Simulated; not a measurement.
## Current against voltage: bond stretched by 0.3 Å, between Li atomic chains

Wanted: I(V), the voltage drop and T(E, V).

Program: an electronic-structure code. Level of theory: DFT PBE, plane waves, PAW; current against voltage, self-consistent under bias. Results are calculated unless marked as measured.

## Step 1: Starting point

The cell holds 28 atoms: 28 Li. Cell: a = 6.000 Å, b = 6.000 Å, c = 96.650 Å, α = 90.0°, β = 90.0°, γ = 90.0°. Electrodes: Li atomic chain; the apex atoms were set 3.350 Å apart. Regions: lower lead, 14 atoms (14 Li); upper lead, 14 atoms (14 Li). Vacuum lies along a, b and c.

## Step 2: The sweep under bias

Vacuum beyond both ends lets the two leads hold different Fermi levels, and the density is solved anew at each bias. Each lead has 14 atoms, since a wire screens slowly.

The input, input.yaml:

```yaml
crystal:
  lattice:
    - [6.0, 0.0, 0.0]
    - [0.0, 6.0, 0.0]
    - [0.0, 0.0, 96.65]
  atoms:
    - { symbol: Li, position: [0.5, 0.5, 0.0] }
    - { symbol: Li, position: [0.5, 0.5, 0.031557165] }
    - { symbol: Li, position: [0.5, 0.5, 0.06311433] }
    - { symbol: Li, position: [0.5, 0.5, 0.094671495] }
    - { symbol: Li, position: [0.5, 0.5, 0.12622866] }
    - { symbol: Li, position: [0.5, 0.5, 0.157785825] }
    - { symbol: Li, position: [0.5, 0.5, 0.18934299] }
    - { symbol: Li, position: [0.5, 0.5, 0.220900155] }
    - { symbol: Li, position: [0.5, 0.5, 0.25245732] }
    - { symbol: Li, position: [0.5, 0.5, 0.284014485] }
    - { symbol: Li, position: [0.5, 0.5, 0.31557165] }
    - { symbol: Li, position: [0.5, 0.5, 0.347128815] }
    - { symbol: Li, position: [0.5, 0.5, 0.37868598] }
    - { symbol: Li, position: [0.5, 0.5, 0.410243145] }
    - { symbol: Li, position: [0.5, 0.5, 0.444904294] }
    - { symbol: Li, position: [0.5, 0.5, 0.476461459] }
    - { symbol: Li, position: [0.5, 0.5, 0.508018624] }
    - { symbol: Li, position: [0.5, 0.5, 0.539575789] }
    - { symbol: Li, position: [0.5, 0.5, 0.571132954] }
    - { symbol: Li, position: [0.5, 0.5, 0.602690119] }
    - { symbol: Li, position: [0.5, 0.5, 0.634247284] }
    - { symbol: Li, position: [0.5, 0.5, 0.665804449] }
    - { symbol: Li, position: [0.5, 0.5, 0.697361614] }
    - { symbol: Li, position: [0.5, 0.5, 0.728918779] }
    - { symbol: Li, position: [0.5, 0.5, 0.760475944] }
    - { symbol: Li, position: [0.5, 0.5, 0.792033109] }
    - { symbol: Li, position: [0.5, 0.5, 0.823590274] }
    - { symbol: Li, position: [0.5, 0.5, 0.855147439] }
kpoints:
  mp_grid: { grid: [1, 1, 1] }
scf:
  occupations: { method: fermi_dirac, width: 0.1 }
hamiltonian:
  xc: pbe
output:
  current_voltage:
    leads: [[7, 8], [19, 20]]
    bias: [0.3, 0.6, 1.0, 1.5]
    electrode_ends: [13, 14]
    kmesh: [1, 1]
  write_potential: true
  write_density: true
  volumetric_format: npy
basis:
  ecutwfc: "340 eV"
```

Started as:

```console
dft run input.yaml --threads 8 --pin off --max-ram 16384MiB --backend cpu --events-out ev --progress --plain --runs-dir out
```

Numbers of over 12 decimals in the logs are rounded to 6 here.

Output:

```text
Warning: basis.ecutwfc = 340 eV is below the records' recommended 420 eV, and the density's cutoff is lower with it unless basis.ecutrho_ratio is high enough to keep the records' density cutoff: compare with a run at a higher cutoff
Engine: dft, x86_64-unknown-linux-gnu
Pseudopotentials: kind: paw
Pseudopotential: Li, paw, valence charge 3, recommended cutoff 420 eV (normal), Li.paw
Functional definition: PBE
  parameter kappa = 0.804
  parameter beta = 0.066725
  exchange = pbe_x(kappa = kappa, mu = beta*pi^2/3)
  correlation = pbe_c(beta = beta)
Crystal: 28 atoms, lattice volume = 3479.400 Å³
Basis set: ecut = 340 eV, 49303 PW (Γ)
Bands: 70, of which v1, the nominal top of the filled ones, is band 42 counted from 1 (41 counted from 0)
Symmetry: 16 space group operations
Space group: P4/mmm (ITA 123), of the structure as read, at distance tolerance 1.5e-4 Å
k-points: 1
Non-local potential: Li, projectors of the file, l = 0: 3, l = 1: 2, l = 2: 1
PAW form: soft (Blöchl's): semilocal exchange-correlation on the pseudo side does not see the compensation charge
PAW one-centre angular grid: Li, 110 points (default); XC on 64 Gauss nodes
Initial density: superposition of atomic densities (neutral atoms: chi_scale 0, normalization atom), corrected by the library's trained network
Initial wavefunctions: pseudopotential atomic-orbital guess
Functional: x = pbe(κ = 0.804, μ = 0.219515), c = pbe(β = 0.066725)
SCF iter   1: F=—  HF=-5712.623670 eV  |F-HF|=—  |Δ(HF+E_count)|=         —  Δρ=3.37e-3  dr2=5.13e1  ethr=1.77e-3  ⟨swp⟩=22.0  Hψ=547  notcnv=0
preconditioner: auto → LDOS  [metal: Δε(μ)=0.106 eV  Ē_g=2.113 eV  σ=0.100 eV  W_gap=0.26  n_scr=168 (ndim 8)  ℏωp=3.3 eV  f_vac=0.239  D(μ)=20.09/eV (n_scr^D=30)  β→1.0]
SCF iter   2: F=—  HF=-5711.847188 eV  |F-HF|=—  |Δ(HF+E_count)|=   7.76e-1  Δρ=1.60e-3  dr2=7.94e-1  ethr=1.77e-3  ⟨swp⟩=12.0  Hψ=256  notcnv=0  defer=2
SCF iter   3: F=—  HF=-5711.862414 eV  |F-HF|=—  |Δ(HF+E_count)|=   1.52e-2  Δρ=8.02e-4  dr2=4.14e-1  ethr=9.45e-4  ⟨swp⟩=3.0  Hψ=106  notcnv=0
SCF iter   4: F=—  HF=-5711.874457 eV  |F-HF|=—  |Δ(HF+E_count)|=   1.20e-2  Δρ=3.46e-4  dr2=2.27e-2  ethr=4.93e-4  ⟨swp⟩=4.0  Hψ=101  notcnv=0
SCF iter   5: F=—  HF=-5711.877205 eV  |F-HF|=—  |Δ(HF+E_count)|=   2.75e-3  Δρ=1.83e-4  dr2=8.26e-3  ethr=2.70e-5  ⟨swp⟩=9.0  Hψ=273  notcnv=0  defer=1
SCF iter   6: F=—  HF=-5711.878353 eV  |F-HF|=—  |Δ(HF+E_count)|=   1.15e-3  Δρ=4.75e-5  dr2=1.04e-3  ethr=9.83e-6  ⟨swp⟩=2.0  Hψ=71  notcnv=0
SCF iter   7: F=—  HF=-5711.878589 eV  |F-HF|=—  |Δ(HF+E_count)|=   2.35e-4  Δρ=1.67e-5  dr2=1.53e-4  ethr=1.23e-6  ⟨swp⟩=2.0  Hψ=90  notcnv=0
SCF iter   8: F=—  HF=-5711.878625 eV  |F-HF|=—  |Δ(HF+E_count)|=   3.60e-5  Δρ=5.55e-6  dr2=4.57e-5  ethr=1.82e-7  ⟨swp⟩=2.0  Hψ=83  notcnv=0
SCF iter   9: F=—  HF=-5711.878621 eV  |F-HF|=—  |Δ(HF+E_count)|=   3.61e-6  Δρ=1.93e-6  dr2=1.24e-5  ethr=5.45e-8  ⟨swp⟩=1.0  Hψ=70  notcnv=0
SCF iter  10: F=—  HF=-5711.878621 eV  |F-HF|=—  |Δ(HF+E_count)|=   1.44e-7  Δρ=6.34e-7  dr2=1.40e-6  ethr=1.47e-8  ⟨swp⟩=1.0  Hψ=70  notcnv=0
SCF iter  11: F=-5711.878621 eV  HF=-5711.878621 eV  |F-HF|=2.92e-9  |Δ(HF+E_count)|=   6.44e-8  Δρ=2.79e-7  dr2=1.28e-8  ethr=1.19e-10  ⟨swp⟩=27.0  Hψ=481  notcnv=0
SCF 1 converged in 11 iterations: F = -5711.878621 eV  dr2 = 1.28e-8
  greatest PAW one-centre occupation: 1.000 electrons in one spin orbital (limit 2), on the Li atom at site 0 (counted from 0), in its partial waves of l = 0
bias +0 V, iteration  1: dr2 5.91e-3 eV, mean Fermi level -2.7435 eV
bias +0 V, iteration  2: dr2 9.76e-4 eV, mean Fermi level -2.7430 eV
bias +0 V, iteration  3: dr2 8.92e-5 eV, mean Fermi level -2.7432 eV
bias +0 V, iteration  4: dr2 7.73e-6 eV, mean Fermi level -2.7433 eV
bias +0 V, iteration  5: dr2 9.18e-7 eV, mean Fermi level -2.7433 eV
bias +0 V, iteration  6: dr2 2.41e-7 eV, mean Fermi level -2.7433 eV
bias +0 V, iteration  7: dr2 1.40e-8 eV, mean Fermi level -2.7433 eV
bias +0.3 V, iteration  1: dr2 6.50e0 eV, mean Fermi level -2.7358 eV
bias +0.3 V, iteration  2: dr2 9.62e-2 eV, mean Fermi level -2.7396 eV
bias +0.3 V, iteration  3: dr2 8.04e-2 eV, mean Fermi level -2.7390 eV
bias +0.3 V, iteration  4: dr2 7.60e-4 eV, mean Fermi level -2.7391 eV
bias +0.3 V, iteration  5: dr2 3.50e-5 eV, mean Fermi level -2.7390 eV
bias +0.3 V, iteration  6: dr2 9.55e-6 eV, mean Fermi level -2.7390 eV
bias +0.3 V, iteration  7: dr2 1.32e-6 eV, mean Fermi level -2.7390 eV
bias +0.3 V, iteration  8: dr2 3.65e-8 eV, mean Fermi level -2.7390 eV
bias +0.6 V, iteration  1: dr2 1.79e-1 eV, mean Fermi level -2.7253 eV
bias +0.6 V, iteration  2: dr2 4.32e-3 eV, mean Fermi level -2.7252 eV
bias +0.6 V, iteration  3: dr2 2.00e-3 eV, mean Fermi level -2.7249 eV
bias +0.6 V, iteration  4: dr2 1.73e-4 eV, mean Fermi level -2.7247 eV
bias +0.6 V, iteration  5: dr2 1.37e-5 eV, mean Fermi level -2.7246 eV
bias +0.6 V, iteration  6: dr2 1.25e-6 eV, mean Fermi level -2.7246 eV
bias +0.6 V, iteration  7: dr2 4.21e-7 eV, mean Fermi level -2.7245 eV
bias +0.6 V, iteration  8: dr2 1.30e-7 eV, mean Fermi level -2.7245 eV
bias +0.6 V, iteration  9: dr2 3.36e-9 eV, mean Fermi level -2.7245 eV
bias +1 V, iteration  1: dr2 6.38e-1 eV, mean Fermi level -2.6922 eV
bias +1 V, iteration  2: dr2 5.39e-2 eV, mean Fermi level -2.6929 eV
bias +1 V, iteration  3: dr2 4.73e-2 eV, mean Fermi level -2.6918 eV
bias +1 V, iteration  4: dr2 8.01e-4 eV, mean Fermi level -2.6913 eV
bias +1 V, iteration  5: dr2 8.02e-5 eV, mean Fermi level -2.6908 eV
bias +1 V, iteration  6: dr2 1.90e-5 eV, mean Fermi level -2.6907 eV
bias +1 V, iteration  7: dr2 7.62e-6 eV, mean Fermi level -2.6906 eV
bias +1 V, iteration  8: dr2 7.07e-7 eV, mean Fermi level -2.6907 eV
bias +1 V, iteration  9: dr2 1.02e-6 eV, mean Fermi level -2.6907 eV
bias +1 V, iteration 10: dr2 1.46e-7 eV, mean Fermi level -2.6907 eV
bias +1 V, iteration 11: dr2 4.94e-9 eV, mean Fermi level -2.6907 eV
bias +1.5 V, iteration  1: dr2 3.05e0 eV, mean Fermi level -2.6239 eV
bias +1.5 V, iteration  2: dr2 6.35e-1 eV, mean Fermi level -2.6306 eV
bias +1.5 V, iteration  3: dr2 2.37e-1 eV, mean Fermi level -2.6244 eV
bias +1.5 V, iteration  4: dr2 6.41e-2 eV, mean Fermi level -2.6221 eV
bias +1.5 V, iteration  5: dr2 3.75e-3 eV, mean Fermi level -2.6224 eV
bias +1.5 V, iteration  6: dr2 6.95e-4 eV, mean Fermi level -2.6215 eV
bias +1.5 V, iteration  7: dr2 5.58e-4 eV, mean Fermi level -2.6218 eV
bias +1.5 V, iteration  8: dr2 3.28e-5 eV, mean Fermi level -2.6216 eV
bias +1.5 V, iteration  9: dr2 8.27e-6 eV, mean Fermi level -2.6216 eV
bias +1.5 V, iteration 10: dr2 5.01e-6 eV, mean Fermi level -2.6216 eV
bias +1.5 V, iteration 11: dr2 2.32e-7 eV, mean Fermi level -2.6216 eV
bias +1.5 V, iteration 12: dr2 6.98e-7 eV, mean Fermi level -2.6216 eV
bias +1.5 V, iteration 13: dr2 8.87e-8 eV, mean Fermi level -2.6216 eV
transmission: 8 of 43 steps passed
transmission: 24 of 43 steps passed
[...]
transmission: 43 of 43 steps passed
WARN: The output density's exchange-correlation potential varies sharply where the density is thin. Do not read a vacuum level from v_tot or v_xc, or from such a field of the output density. On a cell that repeats whose density bears no net charge and no dipole along the vacuum's axis use v_es (v_loc + v_h of the components); under efield.dipole_correction with no amplitude use v_es + v_field, which holds any externa [...]
SCF converged after 11 iterations
Free energy (F): -5711.878621 eV
Harris-Foulkes:  -5711.878621 eV  (|F-HF|=2.92e-9)
Internal energy: -5711.220779 eV  (E = F + TS)
E sigma→0 (E₀):  -5711.549700 eV
Entropy (-TS):   -0.657842 eV (-23.494 meV/atom)
Fermi energy:    -2.736026 eV
--- Per-component energies (eV) ---
  E_band       = -2935.932694
  E_kinetic    = 526.716033
  E_local      = -8898.982812  (includes V_loc(G=0)·N_el)
  E_nonlocal   = -933.851142
  E_hartree    = 3512.014615
  E_xc         = -235.588902
  E_vxc        = -302.144167  (∫ρ·V_xc dr)
  E_paw        = -586.573484  (= ΣΔE_a)
  E_vpaw       = -351.703381  (= ΣTr[D̂ρ^β])
  E_aug_tail   = 0.001773  (compensation charges beyond the density's cutoff)
  E_ewald      = 905.043141
  E_smearing   = -0.657842  (= −TS)
  E_closure    = 0.000000  (closes the sum)
  Σ components = -5711.878621   (vs F -5711.878621, Δ=0.00e0)
--- Band table (eV) ---
  k-point 0: bands = [... 38 lower, -3.0626, -2.9856, -2.8893, -2.8006, -2.6922, -2.5899, -2.4646, -2.3493, ... 24 higher]
--- Current–voltage curve ---
  leads      : [7, 8] from 0.00 to 39.65 and [19, 20] from 43.00 to 82.65 Å, reservoirs outside 25.23 and 57.42
  electrodes : end at 39.65 and 43.00 Å
  density    : 215 bands, filled at a thermal energy of 2.585e-2 eV; current at 300 K
  bias (V)   current (A)   every other point   every other energy   edges, levels   drop (V)   electrons moved   misfit (meV)   iterations
        +0      0.0000e0                   -             0.0000e0        0.0000e0     +0.000            0.00e0            4.3   7
      +0.3     2.3003e-5                   -            2.3003e-5        0.0000e0     -0.001           2.01e-3            6.4   8
      +0.6     4.5843e-5                   -            4.5843e-5        0.0000e0     +0.004           3.92e-3           13.8   9
        +1     7.6281e-5                   -            7.6281e-5        0.0000e0     +0.027           7.90e-3           25.2   11
      +1.5     1.1426e-4                   -            1.1427e-4       2.2973e-9     +0.079           1.20e-2           40.9   13
  At 0 V the conductance is 7.6738e-5 S, 2.1316e14 S/m².
  At 0.3, 0.6, 1 V, more electrons lie in bound states, which couple to no lead and are filled by their side, than have moved since 0 V: before a thin film that holds them the field can be low. See output.current_voltage.electrode_ends.
```

Elapsed: 5.2 min, on 8 threads of Intel Xeon at 2.70GHz, shared host; peak memory 3.2 GiB; 31 min of CPU time.

This step gave:

```
conductance at zero bias    : 0.9904 G₀
current at the highest bias : 114.3 μA
largest misfit of the leads : 40.95 meV
```

Cell area 36.000 Å^2. Current through one cell against bias:

```
bias (V)  current through one cell (μA)
   0.000                              0
   0.300                           23.0
   0.600                           45.8
   1.000                           76.3
   1.500                            114
```

Bias 0 V. Transmission and channels at 0 V against energy, zero at the mean Fermi level:

```
energy (eV)  transmission  channels, lower lead  channels, upper lead
     -0.259         0.983                     1                     1
     -0.233         0.985                     1                     1
     -0.207         0.986                     1                     1
     -0.181         0.987                     1                     1
     -0.155         0.988                     1                     1
     -0.129         0.989                     1                     1
     -0.103         0.989                     1                     1
     -0.078         0.990                     1                     1
     -0.052         0.990                     1                     1
     -0.026         0.991                     1                     1
      0.000         0.991                     1                     1
      0.026         0.991                     1                     1
      0.052         0.990                     1                     1
      0.078         0.990                     1                     1
      0.103         0.990                     1                     1
      0.129         0.990                     1                     1
      0.155         0.989                     1                     1
      0.181         0.989                     1                     1
      0.207         0.989                     1                     1
      0.233         0.988                     1                     1
      0.259         0.988                     1                     1
```

Bias 0.6 V. Table of transmission and channels at 0.6 V by energy, zero at the mean Fermi level:

```
energy (eV)  transmission  channels, lower lead  channels, upper lead
     -0.569         0.960                     1                     1
     -0.517         0.971                     1                     1
     -0.491         0.975                     1                     1
     -0.439         0.982                     1                     1
     -0.414         0.984                     1                     1
     -0.362         0.987                     1                     1
     -0.336         0.987                     1                     1
     -0.310         0.987                     1                     1
     -0.284         0.987                     1                     1
     -0.259         0.987                     1                     1
     -0.207         0.986                     1                     1
     -0.181         0.986                     1                     1
     -0.129         0.985                     1                     1
     -0.103         0.984                     1                     1
     -0.052         0.984                     1                     1
     -0.026         0.984                     1                     1
      0.000         0.984                     1                     1
      0.026         0.984                     1                     1
      0.052         0.985                     1                     1
      0.103         0.986                     1                     1
      0.129         0.986                     1                     1
      0.181         0.988                     1                     1
      0.207         0.988                     1                     1
      0.259         0.989                     1                     1
      0.284         0.990                     1                     1
      0.336         0.991                     1                     1
      0.362         0.991                     1                     1
      0.414         0.992                     1                     1
      0.439         0.992                     1                     1
      0.491         0.992                     1                     1
      0.517         0.993                     1                     1
      0.569         0.993                     1                     1
```

Bias 1.5 V. The transmission and channels at 1.5 V by energy, zero at the mean Fermi level:

```
energy (eV)  transmission  channels, lower lead  channels, upper lead
     -1.008             0                     0                     0
     -0.905             0                     0                     1
     -0.801         0.952                     1                     1
     -0.698         0.979                     1                     1
     -0.595         0.979                     1                     1
     -0.491         0.971                     1                     1
     -0.388         0.970                     1                     1
     -0.310         0.971                     1                     1
     -0.207         0.975                     1                     1
     -0.103         0.978                     1                     1
      0.000         0.981                     1                     1
      0.103         0.984                     1                     1
      0.207         0.988                     1                     1
      0.310         0.991                     1                     1
      0.388         0.993                     1                     1
      0.491         0.996                     1                     1
      0.595         0.998                     1                     1
      0.698         0.999                     1                     1
      0.801         0.999                     1                     1
      0.905         1.000                     1                     1
      1.008         0.999                     1                     1
```

Hartree potential energy less that at 0 V, planar mean against z:

```
z (Å)  0.3 V (eV)  0.6 V (eV)  1 V (eV)  1.5 V (eV)
   -5      0.0640       0.142     0.262       0.443
    0       0.158       0.329     0.573       0.903
    5       0.132       0.285     0.513       0.835
   10      0.0725       0.163     0.307       0.567
   15      0.0209      0.0538    0.0886       0.131
   20     0.00120     0.00765    0.0171     0.00846
   25    -0.00865     -0.0145   -0.0238     -0.0450
   30    -0.00787     -0.0181   -0.0239     -0.0831
   35      3.3e-4     -0.0132   -0.0199     -0.0547
   40     0.00547     0.00121  -0.00810     -0.0509
   45      4.7e-5     0.00424   -0.0228     -0.0913
   50    -0.00761     -0.0194   -0.0479     -0.0863
   55    -0.00580     -0.0115   -0.0442      -0.134
   60     -3.5e-4     -0.0194   -0.0577      -0.128
   65     -0.0283     -0.0673    -0.123      -0.209
   70     -0.0650      -0.140    -0.242      -0.377
   75      -0.101      -0.203    -0.329      -0.495
   80      -0.130      -0.255    -0.408      -0.580
   85      -0.122      -0.231    -0.362      -0.490
```

(Continued in part 2 of 2.)

[Logs are printed without paths, hosts, clocks, repeated set-up lines and the standing remarks that a program may print on its own settings, such as how far it seeks lower states.]

[Hosts, paths, dates, database ids (printed as entryN), source tags and the programs' standing remarks are cut or masked in the printed files.]
